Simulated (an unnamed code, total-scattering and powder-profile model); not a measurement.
**Cell from a noisy scan: AsSF**

Simulated profile: kinematic lines, pseudo-Voigt shape with a Gaussian part from the instrument and a Lorentzian part 0.9λ/(D cos θ) + 4ε tan θ from the sample; no absorption or asymmetry.

Set-up: X-rays of λ = 0.8266 Å; 2° to 40° in steps of 0.005°; instrument width H² = U tan²θ + V tan θ + W with U = 0.00248, V = -0.000169, W = 0.000119 deg²; strongest peak 3000 counts, Poisson noise, background 2 % of it at low angle. The phase is pure AsSF. The structure is made up (other elements in a known structure type) and was relaxed with DFT (r2SCAN) in that symmetry; it need not be stable. Peaks picked from the smoothed scan:

```
2θ (°)  height  FWHM (°)
 9.138    76.3     0.047
15.655    25.4     0.049
18.157   100.0     0.048
24.200    55.5     0.049
27.289    27.1     0.052
27.656     3.7     0.045
28.835    18.6     0.049
31.617     3.4     0.053
31.934    15.4     0.051
32.975    14.2     0.052
36.794    11.0     0.058
37.165     2.5     0.055
39.247     5.6     0.056
```

Picked widths are read at half the prominence, so those of peaks with close neighbours or at the end of the range are artefacts.

**Task.** Index the well-separated peaks and refine the cell.

On hexagonal axes (1/d² = 4(h² + hk + k²)/(3a²) + l²/c²) the peaks free of neighbours at other d are 9.138° = 001, 15.655° = 100, 18.157° = 011, 24.200° = 102, 27.289° = 110, 27.656° = 003, 28.835° = 111, 31.617° = 200, 31.934° = 103, 36.794° = 202, 37.165° = 004, 39.247° = 113. Least squares on the picked positions gives a = 3.5038 Å, c = 5.1877 Å, r.m.s. 0.0013° in 2θ. The other picked peaks are weak, overlap or lie at the end of the range, and are left out of the fit.

The simulation used a = 3.5041 Å, c = 5.1876 Å in P3m1, with crystallites of 100 nm; 15 lines above 0.2 % of the strongest lie in the range and 13 maxima were picked. The fitted edges miss the true ones by up to 0.0002 Å.

In the true structure no condition holds for general hkl: the lattice is primitive. The space group sets no further condition on zones or rows. Absences alone leave P3, P-3, P312, P321, P3m1, P31m, P-31m, P-3m1, P6, P-6, P6/m, P622, P6mm, P-6m2, P-62m and P6/mmm; intensities must choose among them.

The run (unnamed code, cell relaxation, r2SCAN, AsSF, 3 atoms, k-mesh 8×8×5, cutoff 500 eV) took 19 s on 4 threads of Intel Xeon 6975P-C (Granite Rapids), shared host.

[Logs are printed without paths, hosts, clocks, repeated set-up lines and the standing remarks that a program may print on its own settings, such as how far it seeks lower states.]

[A formula made up here can match a known compound.]
